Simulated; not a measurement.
Records of electronic-structure calculations.

```
! title: 5-layer 1T-NiTe2 (AA) in a perpendicular field
! method: plane-wave DFT, LDA, built-in PAW (and 2 further levels or steps)
! program: unnamed code
! settings of one run: cutoff 420 eV, 12×12×1 k-mesh, Fermi-Dirac occupations, smearing width 0.05 eV, 5 layers, stack 5-layer 1T-NiTe2 (AA), PAW set soft 2
! cost: 9 runs, 49 min in all on 4 threads of Arm Neoverse V1, shared host (the runs of this entry)
! notes: The program’s warnings: xc potential rough in thin density. The main runs have no spin polarisation; a magnetic state could lie lower and would change these results. Spin-orbit coupling is left out, which matters for the bands of elements this heavy.
! gap without field: none
! work function, upper face: 4.76 eV
! equivalent conductor thickness, atoms held: 26.0 Å
CELL_PARAMETERS angstrom
3.77884 0.00000 0.00000
-1.88942 3.27257 0.00000
0.00000 0.00000 41.13718
ATOMIC_POSITIONS crystal
Te 0.66667 0.33333 0.21878
Ni 0.00000 0.00000 0.25046
Te 0.33333 0.66667 0.28137
Te 0.66667 0.33333 0.34353
Ni 0.00000 0.00000 0.37501
Te 0.33333 0.66667 0.40661
Te 0.66667 0.33333 0.46846
Ni 0.00000 0.00000 0.50000
Te 0.33333 0.66667 0.53154
Te 0.66667 0.33333 0.59339
Ni 0.00000 0.00000 0.62499
Te 0.33333 0.66667 0.65647
Te 0.66667 0.33333 0.71863
Ni 0.00000 0.00000 0.74954
Te 0.33333 0.66667 0.78122
```

[Logs are printed without paths, hosts, clocks, repeated set-up lines and the standing remarks that a program may print on its own settings, such as how far it seeks lower states.]

[Hosts, paths, dates, database ids (printed as entryN), source tags and the programs' standing remarks are cut or masked in the printed files.]

[Maps of the electrostatic potential energy from the program leave out the sawtooth potential of an applied field or a dipole correction, so their vacuum need not be flat; planar profiles and work functions include it.]
